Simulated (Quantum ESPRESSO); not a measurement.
# Carriers in AlP, part 3 of 5

How do electrons and holes move in AlP? Find the band edges, their curvature and the transport coefficients against doping.

Quantum ESPRESSO 7.5; DFT PBEsol, scalar-relativistic, plane waves, GBRV ultrasoft pseudopotentials.

So far, gap on the ground-state mesh (eV): step 2 (a first look on a coarse mesh) 1.44; step 3 (relaxing the structure) 1.45. The relaxed cell has a = 5.468 Å (conventional setting).

The structure was built from a prototype and need not be the compound's stable phase.

## (4) Ground state

The self-consistent density of the unstrained cell, on which its band runs build.

Input file scf.in:

```
&control
   calculation = 'scf'
   prefix = 'x'
   outdir = './tmp'
   pseudo_dir = './pseudo'
   tprnfor = .true.
   tstress = .true.
/
&system
   ibrav = 0
   nat = 2
   ntyp = 2
   ecutwfc = 40.0
   ecutrho = 240.0
   occupations = 'fixed'
   nbnd = 6
/
&electrons
   conv_thr = 1.0d-12
   mixing_beta = 0.7
   electron_maxstep = 100
/
ATOMIC_SPECIES
 Al     26.9815  Al.upf
 P      30.9738  P.upf
CELL_PARAMETERS angstrom
     0.000000000    2.733784653    2.733784653
     2.733784653    0.000000000    2.733784653
     2.733784653    2.733784653    0.000000000
ATOMIC_POSITIONS crystal
 Al     0.000000000   0.000000000   0.000000000
 P      0.250000000   0.250000000   0.250000000
K_POINTS automatic
 8 8 8 0 0 0
```

On the command line:

```
> OMP_NUM_THREADS=1 mpirun -n 4 pw.x -nk 4 -in scf.in > scf.out
```

The program printed:

```text
[banner, memory and clock lines left out]
Program PWSCF v.7.5

     Message from routine setup:
     using ibrav=0 with symmetry is DISCOURAGED, use correct ibrav instead

     G-vector sticks info

     bravais-lattice index     =            0
     lattice parameter (alat)  =       7.3060  a.u.
     unit-cell volume          =     275.7525 (a.u.)^3
     number of atoms/cell      =            2
     number of atomic types    =            2
     number of electrons       =         8.00
     number of Kohn-Sham states=            6
     kinetic-energy cutoff     =      40.0000  Ry
     charge density cutoff     =     240.0000  Ry
     scf convergence threshold =      1.0E-12
     mixing beta               =       0.7000
     number of iterations used =            8  plain     mixing
     Exchange-correlation= SLA  PW   PSX  PSC
                           (   1   4  10   8   0   0   0)

     celldm(1)=   7.305975  celldm(2)=   0.000000  celldm(3)=   0.000000
     celldm(4)=   0.000000  celldm(5)=   0.000000  celldm(6)=   0.000000

     crystal axes: (cart. coord. in units of alat)
               a(1) = (   0.000000   0.707107   0.707107 )
               a(2) = (   0.707107   0.000000   0.707107 )
               a(3) = (   0.707107   0.707107   0.000000 )

     reciprocal axes: (cart. coord. in units 2 pi/alat)
               b(1) = ( -0.707107  0.707107  0.707107 )
               b(2) = (  0.707107 -0.707107  0.707107 )
               b(3) = (  0.707107  0.707107 -0.707107 )

     PseudoPot. # 1 for Al read from file:
     ./pseudo/Al.upf
     Pseudo is Ultrasoft + core correction, Zval =  3.0
     Using radial grid of  893 points,  3 beta functions with:
                l(1) =   0
                l(2) =   1
                l(3) =   2
     Q(r) pseudized with  8 coefficients,  rinner =    0.900   0.900   0.900
                                                       0.900   0.900

     PseudoPot. # 2 for P  read from file:
     ./pseudo/P.upf
     Pseudo is Ultrasoft + core correction, Zval =  5.0
     Using radial grid of  903 points,  6 beta functions with:
                l(1) =   0
                l(2) =   0
                l(3) =   1
                l(4) =   1
                l(5) =   2
                l(6) =   2
     Q(r) pseudized with  8 coefficients,  rinner =    1.300   1.300   1.300
                                                       1.300   1.300

     atomic species   valence    mass     pseudopotential
     Al                3.00    26.98150     Al( 1.00)
     P                 5.00    30.97380     P ( 1.00)

     24 Sym. Ops. (no inversion) found

   Cartesian axes

     site n.     atom                  positions (alat units)
         1        Al     tau(   1) = (   0.0000000   0.0000000   0.0000000  )
         2        P      tau(   2) = (   0.3535534   0.3535534   0.3535534  )

     number of k points=    29
                       cart. coord. in units 2pi/alat
        k(    1) = (   0.0000000   0.0000000   0.0000000), wk =   0.0039062
        k(    2) = (   0.0883883   0.0883883  -0.0883883), wk =   0.0312500
        k(    3) = (   0.1767767   0.1767767  -0.1767767), wk =   0.0312500
        k(    4) = (   0.2651650   0.2651650  -0.2651650), wk =   0.0312500
        k(    5) = (  -0.3535534  -0.3535534   0.3535534), wk =   0.0156250
        k(    6) = (   0.1767767   0.0000000   0.0000000), wk =   0.0234375
        k(    7) = (   0.2651650   0.0883883  -0.0883883), wk =   0.0937500
        k(    8) = (   0.3535534   0.1767767  -0.1767767), wk =   0.0937500
        k(    9) = (  -0.2651650  -0.4419417   0.4419417), wk =   0.0937500
        k(   10) = (  -0.1767767  -0.3535534   0.3535534), wk =   0.0937500
        k(   11) = (  -0.0883883  -0.2651650   0.2651650), wk =   0.0937500
        k(   12) = (   0.0000000  -0.1767767   0.1767767), wk =   0.0468750
        k(   13) = (   0.3535534   0.0000000   0.0000000), wk =   0.0234375
        k(   14) = (   0.4419417   0.0883883  -0.0883883), wk =   0.0937500
        k(   15) = (  -0.1767767  -0.5303301   0.5303301), wk =   0.0937500
        k(   16) = (  -0.0883883  -0.4419417   0.4419417), wk =   0.0937500
[...]
k(   22) = (   0.3535534   0.1767767   0.0000000), wk =   0.0937500
        k(   23) = (  -0.2651650  -0.4419417   0.6187184), wk =   0.1875000
        k(   24) = (  -0.1767767  -0.3535534   0.5303301), wk =   0.0937500
        k(   25) = (  -0.1767767  -0.5303301   0.7071068), wk =   0.0937500
        k(   26) = (  -0.0883883  -0.4419417   0.6187184), wk =   0.1875000
        k(   27) = (   0.0000000  -0.3535534   0.5303301), wk =   0.0937500
        k(   28) = (  -0.7071068   0.1767767  -0.0000000), wk =   0.0468750
        k(   29) = (  -0.7071068   0.3535534   0.0000000), wk =   0.0234375

     Dense  grid:    17261 G-vectors     FFT dimensions: (  40,  40,  40)

     Smooth grid:     9409 G-vectors     FFT dimensions: (  30,  30,  30)

     Initial potential from superposition of free atoms

     starting charge       7.9975, renormalised to       8.0000
     Starting wfcs are    8 randomized atomic wfcs

     per-process dynamical memory:    21.3 Mb

     Self-consistent Calculation

     iteration #  1     ecut=    40.00 Ry     beta= 0.70
     Davidson diagonalization with overlap
     ethr =  1.00E-02,  avg # of iterations =  3.3

     total energy              =     -22.20772202 Ry
     estimated scf accuracy    <       0.08587415 Ry

     iteration #  2     ecut=    40.00 Ry     beta= 0.70
     Davidson diagonalization with overlap
     ethr =  1.07E-03,  avg # of iterations =  2.1

     total energy              =     -22.22528806 Ry
     estimated scf accuracy    <       0.01265852 Ry

     iteration #  3     ecut=    40.00 Ry     beta= 0.70
     Davidson diagonalization with overlap
     ethr =  1.58E-04,  avg # of iterations =  2.8

     total energy              =     -22.22733928 Ry
     estimated scf accuracy    <       0.00042464 Ry

     iteration #  4     ecut=    40.00 Ry     beta= 0.70
     Davidson diagonalization with overlap
     ethr =  5.31E-06,  avg # of iterations =  5.0

     total energy              =     -22.22737548 Ry
     estimated scf accuracy    <       0.00004210 Ry

     iteration #  5     ecut=    40.00 Ry     beta= 0.70
     Davidson diagonalization with overlap
     ethr =  5.26E-07,  avg # of iterations =  4.7

     total energy              =     -22.22739904 Ry
     estimated scf accuracy    <       0.00000111 Ry

     iteration #  6     ecut=    40.00 Ry     beta= 0.70
     Davidson diagonalization with overlap
     ethr =  1.39E-08,  avg # of iterations =  3.9

     total energy              =     -22.22740013 Ry
     estimated scf accuracy    <       0.00000002 Ry

     iteration #  7     ecut=    40.00 Ry     beta= 0.70
     Davidson diagonalization with overlap
     ethr =  2.16E-10,  avg # of iterations =  5.2

     total energy              =     -22.22740017 Ry
     estimated scf accuracy    <          5.8E-10 Ry

     iteration #  8     ecut=    40.00 Ry     beta= 0.70
     Davidson diagonalization with overlap
     ethr =  7.30E-12,  avg # of iterations =  3.2

     total energy              =     -22.22740017 Ry
     estimated scf accuracy    <          6.9E-11 Ry

     iteration #  9     ecut=    40.00 Ry     beta= 0.70
     Davidson diagonalization with overlap
     ethr =  8.64E-13,  avg # of iterations =  3.5

     End of self-consistent calculation

          k = 0.0000 0.0000 0.0000 (  1243 PWs)   bands (ev):

    -6.6050   4.9217   4.9217   4.9217   8.0542   9.3973

          k = 0.0884 0.0884-0.0884 (  1203 PWs)   bands (ev):

    -6.4320   3.6749   4.7703   4.7703   8.4943   9.6818

          k = 0.1768 0.1768-0.1768 (  1179 PWs)   bands (ev):

    -5.9443   1.7097   4.4709   4.4709   8.1220   9.9876

          k = 0.2652 0.2652-0.2652 (  1170 PWs)   bands (ev):

    -5.2867   0.0563   4.2324   4.2324   7.7472   9.7983

          k =-0.3536-0.3536 0.3536 (  1170 PWs)   bands (ev):

    -4.9120  -0.6626   4.1460   4.1460   7.6123   9.6554

          k = 0.1768 0.0000 0.0000 (  1195 PWs)   bands (ev):

    -6.3739   3.7885   4.4400   4.4400   8.7696   9.1714

          k = 0.2652 0.0884-0.0884 (  1181 PWs)   bands (ev):

    -5.9888   2.2737   4.0663   4.1344   8.5435   9.5867

          k = 0.3536 0.1768-0.1768 (  1174 PWs)   bands (ev):

    -5.3717   0.6014   3.6843   3.8549   8.3185   9.7139

          k =-0.2652-0.4419 0.4419 (  1176 PWs)   bands (ev):

    -4.8446  -0.4488   3.3097   3.8729   8.2235   9.5131

          k =-0.1768-0.3536 0.3536 (  1179 PWs)   bands (ev):

    -4.9765  -0.2058   3.1577   4.1050   8.3879   9.6181

          k =-0.0884-0.2652 0.2652 (  1182 PWs)   bands (ev):

    -5.5947   1.1241   3.3074   4.4666   8.7523  10.1449

          k = 0.0000-0.1768 0.1768 (  1187 PWs)   bands (ev):

    -6.1526   2.7058   3.8919   4.7745   9.0528   9.5356

          k = 0.3536 0.0000 0.0000 (  1174 PWs)   bands (ev):

    -5.7173   2.0040   3.6117   3.6117   7.6706   8.8910

          k = 0.4419 0.0884-0.0884 (  1181 PWs)   bands (ev):

    -5.1948   0.9166   2.9961   3.3457   7.5639   8.8011

          k =-0.1768-0.5303 0.5303 (  1172 PWs)   bands (ev):

    -4.6484  -0.0208   2.2172   3.3491   7.5994  10.1255

          k =-0.0884-0.4419 0.4419 (  1175 PWs)   bands (ev):

    -4.5616  -0.1268   1.7811   3.6176   7.9338  10.9584

          k = 0.0000-0.3536 0.3536 (  1171 PWs)   bands (ev):

[...]
k = 0.5303-0.0000 0.0000 (  1190 PWs)   bands (ev):

[...]
k =-0.0884-0.6187 0.6187 (  1176 PWs)   bands (ev):

[...]
k = 0.0000-0.5303 0.5303 (  1172 PWs)   bands (ev):

[...]
k =-0.7071 0.0000 0.0000 (  1162 PWs)   bands (ev):

[...]
k = 0.3536 0.1768 0.0000 (  1179 PWs)   bands (ev):

[...]
k =-0.2652-0.4419 0.6187 (  1177 PWs)   bands (ev):

[...]
k =-0.1768-0.3536 0.5303 (  1176 PWs)   bands (ev):

[...]
k =-0.1768-0.5303 0.7071 (  1183 PWs)   bands (ev):

    -4.6971   0.2832   2.3778   2.8963   7.8102   8.7279

          k =-0.0884-0.4419 0.6187 (  1174 PWs)   bands (ev):

    -4.3354  -0.0674   1.6856   2.7253   8.2060  10.0696

          k = 0.0000-0.3536 0.5303 (  1176 PWs)   bands (ev):

    -4.4607   0.0671   1.5304   3.0554   8.6712  10.4400

          k =-0.7071 0.1768-0.0000 (  1176 PWs)   bands (ev):

    -4.2202  -0.2579   2.2316   2.3723   7.4639   8.4063

          k =-0.7071 0.3536 0.0000 (  1176 PWs)   bands (ev):

    -4.1939  -0.0306   1.7021   2.0521   9.1456  10.7665

     highest occupied, lowest unoccupied level (ev):     4.9217    6.3711

!    total energy              =     -22.22740017 Ry
     estimated scf accuracy    <          4.4E-13 Ry

     The total energy is the sum of the following terms:
     one-electron contribution =       3.49522432 Ry
     hartree contribution      =       1.83178512 Ry
     xc contribution           =     -10.13863748 Ry
     ewald contribution        =     -17.41577212 Ry

     convergence has been achieved in   9 iterations

     Forces acting on atoms (cartesian axes, Ry/au):

     atom    1 type  1   force =     0.00000000    0.00000000   -0.00000000
     atom    2 type  2   force =     0.00000000   -0.00000000   -0.00000000

     Total force =     0.000000     Total SCF correction =     0.000000

     Computing stress (Cartesian axis) and pressure

          total   stress  (Ry/bohr**3)                   (kbar)     P=        0.00
   0.00000001   0.00000000   0.00000000            0.00        0.00        0.00
   0.00000000   0.00000001   0.00000000            0.00        0.00        0.00
   0.00000000   0.00000000   0.00000001            0.00        0.00        0.00

     XML data file, charge density, pseudopotentials, collected wavefunctions
```

It took 2.8 s on 4 MPI ranks of Intel Xeon 6975P-C (Granite Rapids), shared host; peak memory 0.08 GiB.

At this level the gap is 1.45 eV on the k-mesh of the self-consistent run, which can miss the band edges.

## (5) Band mesh and path

Transport needs the bands over the whole zone. They are solved at fixed density on 18×18×18 points, with empty bands.

Input file nscf.in:

```
&control
  verbosity = 'high'
   calculation = 'nscf'
   prefix = 'x'
   outdir = './tmp'
   pseudo_dir = './pseudo'
/
&system
  nbnd = 12
   ibrav = 0
   nat = 2
   ntyp = 2
   ecutwfc = 40.0
   ecutrho = 240.0
   occupations = 'fixed'
/
&electrons
  diago_full_acc = .true.
  diago_thr_init = 1.0d-9
   conv_thr = 1.0d-12
   mixing_beta = 0.7
   electron_maxstep = 100
/
ATOMIC_SPECIES
 Al     26.9815  Al.upf
 P      30.9738  P.upf
CELL_PARAMETERS angstrom
     0.000000000    2.733784653    2.733784653
     2.733784653    0.000000000    2.733784653
     2.733784653    2.733784653    0.000000000
ATOMIC_POSITIONS crystal
 Al     0.000000000   0.000000000   0.000000000
 P      0.250000000   0.250000000   0.250000000
K_POINTS automatic
 18 18 18 0 0 0
```

On the command line:

```
> OMP_NUM_THREADS=1 mpirun -n 4 pw.x -nk 4 -in nscf.in > nscf.out
```

The program printed:

```text
[banner, memory and clock lines left out]
Program PWSCF v.7.5

     Atomic positions and unit cell read from directory:
     ./tmp/x.save/

     Message from routine setup:
     using ibrav=0 with symmetry is DISCOURAGED, use correct ibrav instead

     G-vector sticks info

     bravais-lattice index     =            0
     lattice parameter (alat)  =       7.3060  a.u.
     unit-cell volume          =     275.7525 (a.u.)^3
     number of atoms/cell      =            2
     number of atomic types    =            2
     number of electrons       =         8.00
     number of Kohn-Sham states=           12
     kinetic-energy cutoff     =      40.0000  Ry
     charge density cutoff     =     240.0000  Ry
     Exchange-correlation= SLA  PW   PSX  PSC
                           (   1   4  10   8   0   0   0)

     celldm(1)=   7.305975  celldm(2)=   0.000000  celldm(3)=   0.000000
     celldm(4)=   0.000000  celldm(5)=   0.000000  celldm(6)=   0.000000

     crystal axes: (cart. coord. in units of alat)
               a(1) = (   0.000000   0.707107   0.707107 )
               a(2) = (   0.707107   0.000000   0.707107 )
               a(3) = (   0.707107   0.707107   0.000000 )

     reciprocal axes: (cart. coord. in units 2 pi/alat)
               b(1) = ( -0.707107  0.707107  0.707107 )
               b(2) = (  0.707107 -0.707107  0.707107 )
               b(3) = (  0.707107  0.707107 -0.707107 )

     PseudoPot. # 1 for Al read from file:
     ./pseudo/Al.upf
     Pseudo is Ultrasoft + core correction, Zval =  3.0
     Using radial grid of  893 points,  3 beta functions with:
                l(1) =   0
                l(2) =   1
                l(3) =   2
     Q(r) pseudized with  8 coefficients,  rinner =    0.900   0.900   0.900
                                                       0.900   0.900

     PseudoPot. # 2 for P  read from file:
     ./pseudo/P.upf
     Pseudo is Ultrasoft + core correction, Zval =  5.0
     Using radial grid of  903 points,  6 beta functions with:
                l(1) =   0
                l(2) =   0
                l(3) =   1
                l(4) =   1
                l(5) =   2
                l(6) =   2
     Q(r) pseudized with  8 coefficients,  rinner =    1.300   1.300   1.300
                                                       1.300   1.300

     atomic species   valence    mass     pseudopotential
     Al                3.00    26.98150     Al( 1.00)
     P                 5.00    30.97380     P ( 1.00)

     24 Sym. Ops. (no inversion) found

   Cartesian axes

     site n.     atom                  positions (alat units)
         1        Al     tau(   1) = (   0.0000000   0.0000000   0.0000000  )
         2        P      tau(   2) = (   0.3535534   0.3535534   0.3535534  )

   Crystallographic axes

     site n.     atom                  positions (cryst. coord.)
         1        Al     tau(   1) = (  0.0000000  0.0000000  0.0000000  )
         2        P      tau(   2) = (  0.2500000  0.2500000  0.2500000  )

     number of k points=   195
                       cart. coord. in units 2pi/alat
        k(    1) = (   0.0000000   0.0000000   0.0000000), wk =   0.0003429
        k(    2) = (   0.0392837   0.0392837  -0.0392837), wk =   0.0027435
        k(    3) = (   0.0785674   0.0785674  -0.0785674), wk =   0.0027435
        k(    4) = (   0.1178511   0.1178511  -0.1178511), wk =   0.0027435
        k(    5) = (   0.1571348   0.1571348  -0.1571348), wk =   0.0027435
        k(    6) = (   0.1964186   0.1964186  -0.1964186), wk =   0.0027435
        [...]

                       cryst. coord.
        k(    1) = (   0.0000000   0.0000000   0.0000000), wk =   0.0003429
        k(    2) = (  -0.0000000  -0.0000000   0.0555556), wk =   0.0027435
        k(    3) = (  -0.0000000  -0.0000000   0.1111111), wk =   0.0027435
        k(    4) = (   0.0000000   0.0000000   0.1666667), wk =   0.0027435
        k(    5) = (  -0.0000000  -0.0000000   0.2222222), wk =   0.0027435
        k(    6) = (  -0.0000000  -0.0000000   0.2777778), wk =   0.0027435
        [...]

     Dense  grid:    17261 G-vectors     FFT dimensions: (  40,  40,  40)

     Smooth grid:     9409 G-vectors     FFT dimensions: (  30,  30,  30)

     Dynamical RAM for                 wfc:       0.22 MB

     Dynamical RAM for     wfc (w. buffer):       0.22 MB

     Dynamical RAM for           str. fact:       0.53 MB

     Dynamical RAM for           local pot:       0.00 MB

     Dynamical RAM for          nlocal pot:       0.49 MB

     Dynamical RAM for                qrad:       2.49 MB

     Dynamical RAM for          rho,v,vnew:       2.25 MB

     Dynamical RAM for           G-vectors:       1.06 MB

     Dynamical RAM for          h,s,v(r/c):       0.03 MB

     Dynamical RAM for          <psi|beta>:       0.00 MB

     Dynamical RAM for                 psi:       0.43 MB

     Dynamical RAM for                hpsi:       0.43 MB

     Dynamical RAM for                spsi:       0.43 MB

     Dynamical RAM for      wfcinit/wfcrot:       0.43 MB

     Dynamical RAM for           addusdens:      12.51 MB

     The potential is recalculated from file :
     ./tmp/x.save/charge-density

     Starting wfcs are    8 randomized atomic wfcs +    4 random wfcs

     Band Structure Calculation
     Davidson diagonalization with overlap

     Computing kpt #:     1  of    49 on this pool

     Computing kpt #:     2  of    49 on this pool

     Computing kpt #:     3  of    49 on this pool

     Computing kpt #:     4  of    49 on this pool

     Computing kpt #:     5  of    49 on this pool

     Computing kpt #:     6  of    49 on this pool

     Computing kpt #:     7  of    49 on this pool

     Computing kpt #:     8  of    49 on this pool

     Computing kpt #:     9  of    49 on this pool

     Computing kpt #:    10  of    49 on this pool

     Computing kpt #:    11  of    49 on this pool

     Computing kpt #:    12  of    49 on this pool

     Computing kpt #:    13  of    49 on this pool

     Computing kpt #:    14  of    49 on this pool

     Computing kpt #:    15  of    49 on this pool

     Computing kpt #:    16  of    49 on this pool

[...]
Computing kpt #:    42  of    49 on this pool

     Computing kpt #:    43  of    49 on this pool

     Computing kpt #:    44  of    49 on this pool

     Computing kpt #:    45  of    49 on this pool

     Computing kpt #:    46  of    49 on this pool

     Computing kpt #:    47  of    49 on this pool

     Computing kpt #:    48  of    49 on this pool

     Computing kpt #:    49  of    49 on this pool

     ethr =  1.00E-09,  avg # of iterations = 60.9

     End of band structure calculation

          k = 0.0000 0.0000 0.0000 (  1243 PWs)   bands (ev):

    -6.6050   4.9217   4.9217   4.9217   8.0542   9.3973   9.3973   9.3973
    13.6961  13.6961  14.8863  17.0042

          k = 0.0393 0.0393-0.0393 (  1209 PWs)   bands (ev):

    -6.5704   4.6064   4.8888   4.8888   8.2623   9.4355   9.4617   9.4617
    13.5551  13.5551  15.0584  16.8326

          k = 0.0786 0.0786-0.0786 (  1209 PWs)   bands (ev):

    -6.4679   3.8840   4.7991   4.7991   8.4899   9.6306   9.6306   9.7512
    13.2634  13.2634  15.4662  16.5298

          k = 0.1179 0.1179-0.1179 (  1197 PWs)   bands (ev):

    -6.3007   3.0210   4.6743   4.6743   8.4169   9.8331   9.8331  10.4567
    13.0371  13.0371  15.5254  16.8064

     [... levels at further points cut ...]
          k =-0.7071 0.3143-0.0000 (  1172 PWs)   bands (ev):

    -4.1955  -0.0472   1.7353   2.0697   8.9741  10.2445  11.3837  11.4946
    16.0506  16.7371  18.0680  18.9566

     highest occupied, lowest unoccupied level (ev):     4.9217    6.3711

     XML data file, pseudopotentials, collected wavefunctions
```

Run time: 11 s. Hardware: 4 MPI ranks; peak memory 0.08 GiB.

This step gave:

```yaml
gap_on_the_band_mesh: 1.449 eV
```

(Part 3 of 5 ends here.)

[Launcher and loader lines and one remark on files are left out of these logs.]

[Logs are printed without paths, hosts, clocks, repeated set-up lines and the standing remarks that a program may print on its own settings, such as how far it seeks lower states.]

[Hosts, paths, dates, database ids (printed as entryN), source tags and the programs' standing remarks are cut or masked in the printed files.]
